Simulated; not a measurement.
# Electron–phonon scattering in Nb2S2N MXene sheet

Question: is the lattice of Nb2S2N MXene sheet stable, and if so, what are its coupling constant and resistivity?

Method: DFT PBEsol, scalar-relativistic, plane waves, PAW.

This is a report of a sequence of runs, with most program output left out.

### 1. Starting point

The cell holds 5 atoms: 2 S, 2 Nb and 1 N. Its edges and angles: a = 3.130 Å, b = 3.130 Å, c = 17.400 Å, α = 90.0°, β = 90.0°, γ = 120.0°. Vacuum lies along c.

### 2. Rough relaxation

Large forces or a large pressure at the start call for a first relaxation with loose thresholds.

Input file input.yaml:

```yaml
crystal:
  lattice:
    - [3.13, 0.0, 0.0]
    - [-1.565, 2.71066, 0.0]
    - [0.0, 0.0, 17.4]
  atoms:
    - { symbol: S, position: [0.0, 0.0, 0.37356322] }
    - { symbol: Nb, position: [0.33333333, 0.66666667, 0.43390805] }
    - { symbol: "N", position: [0.66666667, 0.33333333, 0.5] }
    - { symbol: Nb, position: [0.0, 0.0, 0.56609195] }
    - { symbol: S, position: [0.33333333, 0.66666667, 0.62643678] }
  periodic: [true, true, false]
kpoints:
  mp_grid: { grid: [9, 9, 1] }
hamiltonian:
  xc: pbesol
scf:
  occupations: { method: gaussian, width: 0.1 }
output:
  forces: true
  stress: true
  eigenvalues: true
relax:
  adjacent_minimum: "off"
  f_tol: 0.05
  max_steps: 80
  cell: { stress_2d_tol: 0.02 }
```

Started as:

```
dft run input.yaml --threads 4 --pin off --max-ram 16384MiB --backend cpu --events-out ev --progress --plain --runs-dir out
```

Run time: 18 s. Hardware: 4 threads of Arm Neoverse V2, shared host; peak memory 0.68 GiB.

This run has no spin polarisation although its electron count is odd.

The steps of the relaxation:

```
step  energy less that of the first step (eV)  largest force component (eV/Å)  volume (Å³)
   1                                   0.0000                         12.4475       276.59
   2                                  -5.6073                          6.2099       286.61
   3                                  -7.3185                          2.1023       289.76
   4                                  -7.7234                          0.9381       298.64
   5                                  -7.7547                          0.1024       301.31
   6                                  -7.7554                          0.0016       300.69
   7                                  -7.7554                          0.0003       300.78
  8*                                  -7.7639                          0.0001       300.78
   9                                  -7.7639                          0.0002       301.14
 10*                                  -7.7639                          0.0002       301.14
```

Relaxation steps marked * repeat the geometry before them on a plane-wave basis chosen anew for their cell, so energy and pressure can jump there.

The run keeps the 12 symmetry operations that it works with, so distortions that break them were not tested.

```
cell as run  before  after  change
      a (Å)   3.130  3.266  +4.3 %
      b (Å)   3.130  3.266  +4.3 %
```

The atoms that moved most (Å, along periodic axes as changes of fractional coordinates times the final cell, across vacuum about the mean position):

```
atom     dx     dy      dz  length
  S5  0.000  0.000   0.532   0.532
  S1  0.000  0.000  -0.532   0.532
 Nb2  0.000  0.000   0.018   0.018
 Nb4  0.000  0.000  -0.018   0.018
```

Final coordinates:

```xyz
5
Lattice="3.2659 0.0000 0.0000 -1.6330 2.8284 0.0000 0.0000 0.0000 32.6000" Properties=species:S:1:pos:R:3
S     0.0000    0.0000    5.9677
Nb    0.0000    1.8856    7.5678
N     1.6330    0.9428    8.7000
Nb    0.0000    0.0000    9.8322
S     0.0000    1.8856   11.4323
```

Numbers from this step:

- metallic on mesh: yes
- gap on the k-mesh: 0 eV

The relaxation ends with a largest force component of 1.8e-4 eV/Å.

### 3. Relaxation

The structure is brought to rest under this functional.

input.yaml, the sections that differ from step 2:

```yaml
crystal:
  lattice:
    - [3.2659403533, 0.0, 0.0]
    - [-1.6329701766, 2.8283873132, 0.0]
    - [0.0, 0.0, 32.599999888]
  atoms:
    - { symbol: S, position: [0.0, 0.0, 0.183057729] }
    - { symbol: Nb, position: [0.3333333333, 0.6666666667, 0.2321399501] }
    - { symbol: "N", position: [0.6666666667, 0.3333333333, 0.2668711666] }
    - { symbol: Nb, position: [0.0, 0.0, 0.301602383] }
    - { symbol: S, position: [0.3333333333, 0.6666666667, 0.3506846041] }
  periodic: [true, true, false]
relax:
  adjacent_minimum: "off"
  f_tol: 0.005
  max_steps: 80
  cell: { stress_2d_tol: 0.02 }
# kpoints, hamiltonian, scf, output: as in step 2
```

Elapsed: 5.2 s, on 4 threads; peak memory 0.7 GiB; 18 s of CPU time.

Little changed from the start: no atom moved by 0.005 Å and no cell edge by 0.1 %.

### 4. Tight relaxation

Residual forces and stress shift phonon frequencies, so the cell is relaxed again, with tight thresholds and the mesh and smearing of this input.

Input file input.yaml:

```yaml
crystal:
  lattice:
    - [3.2659403533, 0.0, 0.0]
    - [-1.6329701766, 2.8283873132, 0.0]
    - [0.0, 0.0, 34.729272219]
  atoms:
    - { symbol: S, position: [0.0, 0.0, 0.1718343508] }
    - { symbol: Nb, position: [0.3333333333, 0.6666666667, 0.2179073117] }
    - { symbol: "N", position: [0.6666666667, 0.3333333333, 0.2505091366] }
    - { symbol: Nb, position: [0.0, 0.0, 0.2831109616] }
    - { symbol: S, position: [0.3333333333, 0.6666666667, 0.3291839225] }
  periodic: [true, true, false]
kpoints:
  mp_grid: { grid: [9, 9, 1] }
hamiltonian:
  xc: pbesol
scf:
  occupations: { method: methfessel_paxton, width: 0.2 }
output:
  forces: true
  stress: true
  eigenvalues: true
relax:
  adjacent_minimum: "off"
  f_tol: 0.001
  max_steps: 60
  cell: { stress_2d_tol: 0.002 }
```

It took 7.3 s on 4 threads; peak memory 0.7 GiB.

Little changed from the start: no atom moved by 0.005 Å and no cell edge by 0.1 %.

### 5. Phonons: q 2×2×1, k 6×6×1

Before any scattering is computed, the phonons show whether the structure is a minimum.

Input file input.yaml:

```yaml
crystal:
  lattice:
    - [3.2660529941, 0.0, 0.0]
    - [-1.633026497, 2.828484863, 0.0]
    - [0.0, 0.0, 34.729272219]
  atoms:
    - { symbol: S, position: [0.0, 0.0, 0.171841676] }
    - { symbol: Nb, position: [0.3333333333, 0.6666666667, 0.2179062602] }
    - { symbol: "N", position: [0.6666666667, 0.3333333333, 0.2505091366] }
    - { symbol: Nb, position: [0.0, 0.0, 0.2831120131] }
    - { symbol: S, position: [0.3333333333, 0.6666666667, 0.3291765973] }
  periodic: [true, true, false]
kpoints:
  mp_grid: { grid: [6, 6, 1] }
hamiltonian:
  xc: pbesol
scf:
  occupations: { method: methfessel_paxton, width: 0.2 }
output:
  eigenvalues: true
phonons:
  method: dfpt
  qmesh: [2, 2, 1]
  temperatures: { t_max: 1000, t_step: 50 }
  qpath:
    path:
      - [0.0, 0.0, 0.0]
      - [0.5, 0.0, 0.0]
      - [0.33333333, 0.33333333, 0.0]
      - [0.0, 0.0, 0.0]
    npoints: 10
```

It took 93 s on 4 threads; peak memory 1.2 GiB; 5.7 min of CPU time.

This step gave:

```
share of imaginary modes in the plain interpolation between solved wavevectors : 0.1252
highest frequency, solved or plainly interpolated                              : 569.3 cm⁻¹
```

Solved on the 2×2×1 mesh alone; all other wavevectors are interpolated. Phonon branches along the path, in cm⁻¹:

```
  point  branch 1  branch 2  branch 3  branch 4  branch 12  branch 13  branch 14  branch 15
      Γ         0         0         0       136        418        463        565        565
halfway       -99       -74        94       141        379        446        561        567
      M      -149        46        51       131        363        432        556        569
halfway      -131        46        75       129        352        430        557        566
      K       -77       -77       105       116        339        429        561        561
halfway      -104       -78       100       142        370        442        560        566
      Γ         0         0         0       136        418        463        565        565
```

Lowest modes at the softest wavevector of the mesh. Modes at q = (0.000, 0.500, 0.000), with each element's share of the kinetic energy (negative means imaginary):

```
mode  frequency (cm⁻¹)  S %  Nb %  N %
   1            -149.4    5    95    0
   2              45.5   10    90    0
   3              51.0    8    83    9
   4             130.6    2    94    4
   5             151.3   12    84    5
   6             170.0   19    81    0
```

Displacements in mode 1 (-149.4 cm⁻¹), the largest set to 1, in the home cell:
```
S1   0.00 -0.18 -0.40
Nb2  0.00 -1.00 -0.38
N3   0.00  0.00  0.00
Nb4  0.00  1.00  0.38
S5   0.00  0.18  0.40
```

Displacements in mode 6 (170.0 cm⁻¹), the largest set to 1, in the home cell:
```
S1   0.00 -0.54  0.68
Nb2  0.00  0.32 -1.00
N3   0.00  0.00  0.00
Nb4  0.00 -0.32  1.00
S5   0.00  0.54 -0.68
```

Among the solved wavevectors the lowest mode, translations apart, is -149 cm⁻¹, imaginary.

### 6. Phonons: q 3×3×1, k 9×9×1

An imaginary mode on so few k-points may come from the sampling, so the phonons are repeated with another q and k mesh.

Changes to input.yaml since step 5:

```diff
@@ -13,3 +13,3 @@
 kpoints:
-  mp_grid: { grid: [6, 6, 1] }
+  mp_grid: { grid: [9, 9, 1] }
 hamiltonian:
@@ -22,3 +22,3 @@
   method: dfpt
-  qmesh: [2, 2, 1]
+  qmesh: [3, 3, 1]
   temperatures: { t_max: 1000, t_step: 50 }
```

It took 4.7 min on 4 threads; peak memory 1.5 GiB; 18 min of CPU time.

This step gave:

- zero point energy: 0.2622 eV/cell
- share of imaginary modes in the plain interpolation between solved wavevectors: 0
- highest frequency, solved or plainly interpolated: 568.8 cm⁻¹

Solved on the 3×3×1 mesh alone; all other wavevectors are interpolated. The phonon branches at the labelled points (cm⁻¹):

```
  point  branch 1  branch 2  branch 3  branch 4  branch 12  branch 13  branch 14  branch 15
      Γ         0         0         0       140        415        444        567        567
halfway        89       104       109       125        373        440        564        566
      M        74        92       124       157        359        452        555        569
halfway        92        94       140       146        347        461        556        567
      K       104       104       131       159        335        470        561        561
halfway        95       109       117       140        367        443        563        566
      Γ         0         0         0       140        415        444        567        567
```

Among the solved wavevectors the lowest mode, translations apart, is 84.4 cm⁻¹, so these are real on this k mesh. This mesh lacks the wavevector at which the coarser one was unstable.

### 7. Resistivity: q 3×3×1, k 9×9×1, scattering 12×12×1

Phonons, couplings and the Boltzmann equation in one run.

Changes to input.yaml since step 6:

```diff
@@ -31 +31,5 @@
     npoints: 10
+  electrical_resistivity:
+    mesh: [12, 12, 1]
+    temperatures: [20.0, 50.0, 77.0, 100.0, 150.0, 200.0, 300.0, 400.0, 600.0, 800.0]
+  superconductivity: { mesh: [12, 12, 1] }
```

Run time: 6.3 min. Hardware: 4 threads; peak memory 4.1 GiB; 24 min of CPU time.

Numbers from this step:

```yaml
cell_height: 34.73 Å
sheet_resistance_300k: 825.9 Ω/square, mean in the plane
resistivity_at_300_k: 286.8 μΩ cm, mean of the axes, of the whole cell with its vacuum
coupling_constant_lambda: 0.9565
density_of_states_at_the_fermi_level: 0.7665 states/eV a spin and cell
log_mean_phonon_energy_omega_log: 16.5 meV
transport_coupling_constant_lambda_tr: 1.351, 1.351, 0 (xx, yy, zz)
drude_plasma_energy: 2.31, 2.31, 0 eV (xx, yy, zz), of the whole cell with its vacuum
second_moment_phonon_energy_omega: 23.29 meV
```

Of the whole cell with its vacuum, so only the sheet resistance is a property of the layer; the means are those of the plane. Resistivity, by row:

```
T (K)  ρ_xx (μΩ cm)    ρ_yy  ρ_zz  ρ by Ziman's lowest order, mean  ρ by relaxation times, mean  within 2 % of the coarser mesh
   20        0.1728  0.1728     -                           0.6905                       0.2235                              no
   50         13.28   13.28     -                            19.94                        10.95                              no
   77         41.67   41.67     -                            48.19                        30.07                              no
  100         68.01   68.01     -                            73.62                        47.89                              no
  150           124     124     -                            129.2                        86.99                              no
  200         178.7   178.7     -                            184.6                          126                              no
  300         286.8   286.8     -                            294.8                        203.6                              no
  400         394.2   394.2     -                            404.7                        280.9                              no
  600         608.2   608.2     -                            624.4                        435.5                              no
  800         821.4   821.4     -                            844.1                        590.6                              no
```

The self-energy step met imaginary modes, so this run fell back to plain Fourier phonons and is not comparable with runs that kept it. By its own test the run is not converged in the mesh. λ = 0.957 and 826 Ω per square at 300 K. The run's own test puts 25 % between its two finest meshes on the component of the resistivity at 300 K that moves most, so it is not converged. A coarser mesh gave an imaginary mode at a wavevector that this mesh lacks.

### 8. Electron–phonon run: scattering mesh 24×24×1

The next rung changes the scattering mesh, which samples the Fermi surface.

Changes to input.yaml since step 7:

```diff
@@ -32,4 +32,4 @@
   electrical_resistivity:
-    mesh: [12, 12, 1]
+    mesh: [24, 24, 1]
     temperatures: [20.0, 50.0, 77.0, 100.0, 150.0, 200.0, 300.0, 400.0, 600.0, 800.0]
-  superconductivity: { mesh: [12, 12, 1] }
+  superconductivity: { mesh: [24, 24, 1] }
```

The job ended after 6.5 min (4 threads; peak memory 4.1 GiB; 25 min of CPU time).

Numbers from this step:

- sheet resistance 300K: 843.9 Ω/square, mean in the plane
- resistivity at 300 K: 293.1 μΩ cm, mean of the axes, of the whole cell with its vacuum
- coupling constant λ: 1.041
- density of states at the Fermi level: 0.8308 states/eV a spin and cell
- log mean phonon energy ħω_log: 16.51 meV
- transport coupling constant λ_tr: 1.461, 1.461, 0 (xx, yy, zz)
- Drude plasma energy: 2.356, 2.356, 0 eV (xx, yy, zz), of the whole cell with its vacuum
- second-moment phonon energy ħω₂: 23.40 meV

The self-energy step met imaginary modes, so this run fell back to plain Fourier phonons and is not comparable with runs that kept it. By its own test the run is not converged in the mesh. λ = 1.04 and 844 Ω per square at 300 K, against 0.957 and 826 in the run with q 3×3×1, k 9×9×1, scattering 12×12×1 (+8.8 % and +2.2 %). N(E_F) moves by +8.4 % and the coupling-weighted phonon energy by +0.5 %; λ goes as N/ω², which would give +7.4 % if the matrix elements stayed. By the run's own test λ moves by 8 % between its two finest scattering meshes. A coarser mesh gave an imaginary mode at a wavevector that this mesh lacks.

### 9. Resistivity: q 3×3×1, k 9×9×1, scattering 18×18×1

Changes to input.yaml since step 8:

```diff
@@ -32,4 +32,4 @@
   electrical_resistivity:
-    mesh: [24, 24, 1]
+    mesh: [18, 18, 1]
     temperatures: [20.0, 50.0, 77.0, 100.0, 150.0, 200.0, 300.0, 400.0, 600.0, 800.0]
-  superconductivity: { mesh: [24, 24, 1] }
+  superconductivity: { mesh: [18, 18, 1] }
```

Elapsed: 6.4 min, on 4 threads; peak memory 4.1 GiB.

This step gave:

| Quantity | Value |
| --- | --- |
| sheet resistance 300K | 843.8 Ω/square, mean in the plane |
| coupling constant λ | 1.055 |
| density of states at the Fermi level | 0.8289 states/eV a spin and cell |
| log mean phonon energy ħω_log | 16.34 meV |
| transport coupling constant λ_tr | 1.479, 1.479, 0 (xx, yy, zz) |
| Drude plasma energy | 2.36, 2.36, 0 eV (xx, yy, zz), of the whole cell with its vacuum |
| second-moment phonon energy ħω₂ | 23.23 meV |

The self-energy step met imaginary modes, so this run fell back to plain Fourier phonons and is not comparable with runs that kept it. By its own test the run is not converged in the mesh. λ = 1.05 and 844 Ω per square at 300 K, against 0.957 and 826 in the run with q 3×3×1, k 9×9×1, scattering 12×12×1 (+10.3 % and +2.2 %). N(E_F) moves by +8.1 % and the coupling-weighted phonon energy by -0.3 %; λ goes as N/ω², which would give +8.7 % if the matrix elements stayed. The run's own test puts 9 % between its two finest meshes on the component of the resistivity at 300 K that moves most, more than that change. A coarser mesh gave an imaginary mode at a wavevector that this mesh lacks.

(Part 1 of 2 ends here.)

[Logs are printed without paths, hosts, clocks, repeated set-up lines and the standing remarks that a program may print on its own settings, such as how far it seeks lower states.]

[Hosts, paths, dates, database ids (printed as entryN), source tags and the programs' standing remarks are cut or masked in the printed files.]
